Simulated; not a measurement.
# Al(111) slab, 5 layers: phonon inputs changed

Aim: a phonon run on Al(111) slab, 5 layers at the usual settings, then tests of other inputs against it.

Method: DFT LDA, scalar-relativistic, plane waves, PAW.

Report form: the programs' logs are mostly left out.

**1. The structure**

The cell holds 5 atoms: 5 Al. Cell: a = 2.766 Å, b = 2.766 Å, c = 42.460 Å, α = 90.0°, β = 90.0°, γ = 120.0°. Vacuum lies along c.

**2. Modes at Γ**

The cell comes from relaxations at this level that are not shown. The zone centre comes first: it holds the modes that light can see, as far as symmetry allows. No field response is asked, since the mesh shows no gap.

Input file input.yaml:

```yaml
crystal:
  lattice:
    - [2.7659423349, 2.795e-06, 0.0]
    - [-1.382973588, 2.3953749299, 0.0]
    - [0.0, 0.0, 42.460003127]
  atoms:
    - { symbol: Al, position: [0.0, 0.0, 0.1523886527] }
    - { symbol: Al, position: [0.3333333333, 0.6666666667, 0.2077724959] }
    - { symbol: Al, position: [0.6666666667, 0.3333333333, 0.262953113] }
    - { symbol: Al, position: [0.0, 0.0, 0.3181337301] }
    - { symbol: Al, position: [0.3333333333, 0.6666666667, 0.3735175733] }
  periodic: [true, true, false]
kpoints:
  mp_grid: { grid: [12, 12, 1] }
hamiltonian:
  xc: lda
scf:
  occupations: { method: methfessel_paxton, width: 0.15 }
output:
  eigenvalues: true
phonons:
  method: dfpt
```

Run with:

```sh
dft run input.yaml --threads 8 --pin off --max-ram 14336MiB --backend cpu --events-out ev --progress --plain --runs-dir out
```

Run time: 15 s. Hardware: 8 threads of Intel Xeon Platinum 8488C (Sapphire Rapids), shared host; peak memory 1.1 GiB; 95 s of CPU time.

This step gave:

```
gap on the k-mesh                                       : 0 eV
sum-rule residual before enforcement                    : 1.13e-5 eV/Å²
point group                                             : -3m
area per atom                                           : 1.325 Å²
highest optical mode at the zone centre (no LO-TO term) : 299.9 cm⁻¹
lowest optical zone-centre mode                         : 43.29 cm⁻¹
```

Patterns of degenerate modes are one choice out of their space. Modes at Γ:

| mode | frequency (cm⁻¹) | symmetry |
| --- | --- | --- |
| 1 | 0.0 | acoustic |
| 2 | 0.0 | acoustic |
| 3 | 0.0 | acoustic |
| 4 | 43.3 | Eg |
| 5 | 43.3 | Eg |
| 6 | 86.3 | Eu |
| 7 | 86.3 | Eu |
| 8 | 115.1 | Eg |
| 9 | 115.1 | Eg |
| 10 | 116.1 | A1g |
| 11 | 133.0 | Eu |
| 12 | 133.0 | Eu |
| 13 | 185.0 | A2u |
| 14 | 266.1 | A1g |
| 15 | 299.9 | A2u |

Displacements in mode 5 (43.3 cm⁻¹), the largest set to 1:
```
Al1 -1.00 -0.13  0.00
Al2 -0.56 -0.07  0.00
Al3  0.00  0.00  0.00
Al4  0.56  0.07  0.00
Al5  1.00  0.13  0.00
```

Displacements in mode 11 (133.0 cm⁻¹), the largest set to 1:
```
Al1  0.19  0.01  0.00
Al2 -0.69 -0.04  0.00
Al3  1.00  0.06  0.00
Al4 -0.69 -0.04  0.00
Al5  0.19  0.01  0.00
```

Before it was imposed, the acoustic sum rule was missed by 1.1e-5 eV/Å². Small misses are needed for a sound result but don't prove that mesh and cutoff are converged. The lowest optical mode is real, 43.3 cm⁻¹.

**3. Response at finite wavevector**

Stability and thermal properties need the whole zone. Linear response on a 3×3×1 q mesh gives force constants as far as a supercell of that size would.

input.yaml, as its differences from that of step 2:

```diff
@@ -22 +22,10 @@
   method: dfpt
+  qmesh: [3, 3, 1]
+  temperatures: { t_max: 1000, t_step: 50 }
+  qpath:
+    path:
+      - [0.0, 0.0, 0.0]
+      - [0.5, 0.0, 0.0]
+      - [0.33333333, 0.33333333, 0.0]
+      - [0.0, 0.0, 0.0]
+    npoints: 10
```

The job ended after 94 s (8 threads; peak memory 1.6 GiB).

This step gave:

```
sum-rule residual before enforcement                    : 1.80e-5 eV/Å²
lowest frequency on the path                            : -8.977 cm⁻¹
highest frequency on the path or at a solved wavevector : 350.7 cm⁻¹
lowest mode on the q mesh (acoustic modes at Γ apart)   : 43.29 cm⁻¹
```

Frequencies (cm⁻¹) solved at each irreducible wavevector; negative means imaginary. Frequencies by wavevector, by row:

| q in reciprocal lattice units | star | mode 1 | mode 2 | mode 3 | mode 4 | mode 13 | mode 14 | mode 15 |
| --- | --- | --- | --- | --- | --- | --- | --- | --- |
| 0 0 0 | 1 | 0 | 0 | 0 | 43.3 | 185 | 266.1 | 299.9 |
| 0 0.3333 0 | 6 | 116.7 | 129.7 | 146.5 | 149.1 | 291.6 | 302.7 | 318.6 |
| 0.3333 0.3333 0 | 2 | 157.6 | 157.6 | 185 | 191.7 | 306.7 | 313.1 | 313.1 |

Symmetry leaves 3 wavevectors to solve. The lowest mode among them, the acoustic zeros apart, lies at Γ and is real, 43.3 cm⁻¹. Between them the interpolated path dips to 9i cm⁻¹.

**4. Test: Raman on, field off**

The change under test: Raman on, field off. Against the base run the input also has no q mesh and a cap on SCF iterations.

input.yaml, the sections that differ from step 3:

```yaml
scf:
  occupations: { method: methfessel_paxton, width: 0.15 }
  max_iter: 100
phonons:
  method: dfpt
  raman: true
  dielectric: false
# crystal, kpoints, hamiltonian, output: as in step 3
```

Wall time 0.02 s (8 threads); peak memory 0.044 GiB.

The input was rejected at the start.

The program's message: “Error: invalid value for `phonons.raman`: set without dielectric: true under method: dfpt — Raman tensors are formed of the response to a field; remove raman, or set dielectric: true”

The fault put into the input: Raman tensors without the field response.

**5. Test: a typed displacement of 0.01 Å**

The change under test: a typed displacement of 0.01 Å. A short step drowns in force noise and a long one picks up anharmonic terms. Against the base run the input also has finite displacements, to which this key belongs, in place of linear response, in the unit cell.

input.yaml, as its differences from that of step 4:

```diff
@@ -18,3 +18,2 @@
   occupations: { method: methfessel_paxton, width: 0.15 }
-  max_iter: 100
 output:
@@ -22,4 +21,4 @@
 phonons:
-  method: dfpt
-  raman: true
-  dielectric: false
+  method: fd
+  supercell: [1, 1, 1]
+  amplitude: 0.01
```

It took 8.5 s on 8 threads; peak memory 0.7 GiB; 59 s of CPU time.

Numbers from this step:

| Item | Value |
| --- | --- |
| sum-rule residual before enforcement | 0.003805 eV/Å² |
| lowest optical zone-centre mode | 43.31 cm⁻¹ |

Patterns of degenerate modes are one choice out of their space. Modes at Γ:

| mode | frequency (cm⁻¹) | symmetry |
| --- | --- | --- |
| 1 | 0.0 | acoustic |
| 2 | 0.0 | acoustic |
| 3 | 0.0 | acoustic |
| 4 | 43.3 | Eg |
| 5 | 43.3 | Eg |
| 6 | 86.3 | Eu |
| 7 | 86.3 | Eu |
| 8 | 115.1 | Eg |
| 9 | 115.1 | Eg |
| 10 | 116.2 | A1g |
| 11 | 133.0 | Eu |
| 12 | 133.0 | Eu |
| 13 | 185.0 | A2u |
| 14 | 266.1 | A1g |
| 15 | 299.9 | A2u |

With finite displacements and a typed displacement of 0.01 Å in place of linear response, the modes at Γ move by less than 0.1 cm⁻¹.

**6. Summary of results**

| Item | Value |
| --- | --- |
| highest optical mode at the zone centre (no LO-TO term), base | 300 cm⁻¹ |
| lowest optical zone-centre mode, base | 43.3 cm⁻¹ |
| highest optical mode at the zone centre (no LO-TO term), a typed displacement of 0.01 Å | 300 cm⁻¹ |
| lowest optical zone-centre mode, a typed displacement of 0.01 Å | 43.3 cm⁻¹ |

**Reading.** With Raman on, field off the run was refused at the start: Raman tensors without the field response. With finite displacements and a typed displacement of 0.01 Å in place of linear response, the modes at Γ move by less than 0.1 cm⁻¹. The q mesh stands for a supercell only 8.3 Å across, so branches between the solved wavevectors are rough. With no gap, or one that is small against the smearing, the frequencies hang on the k mesh and the smearing, most of all near Kohn anomalies. In a sheet or slab the interpolated bending branch near Γ is rough, since the rotational sum rule isn't imposed. The starting cell was built on a prototype and not taken from a measurement. These are harmonic frequencies at zero temperature: anharmonic shifts, linewidths and thermal expansion are left out.

[Logs are printed without paths, hosts, clocks, repeated set-up lines and the standing remarks that a program may print on its own settings, such as how far it seeks lower states.]

[Hosts, paths, dates, database ids (printed as entryN), source tags and the programs' standing remarks are cut or masked in the printed files.]
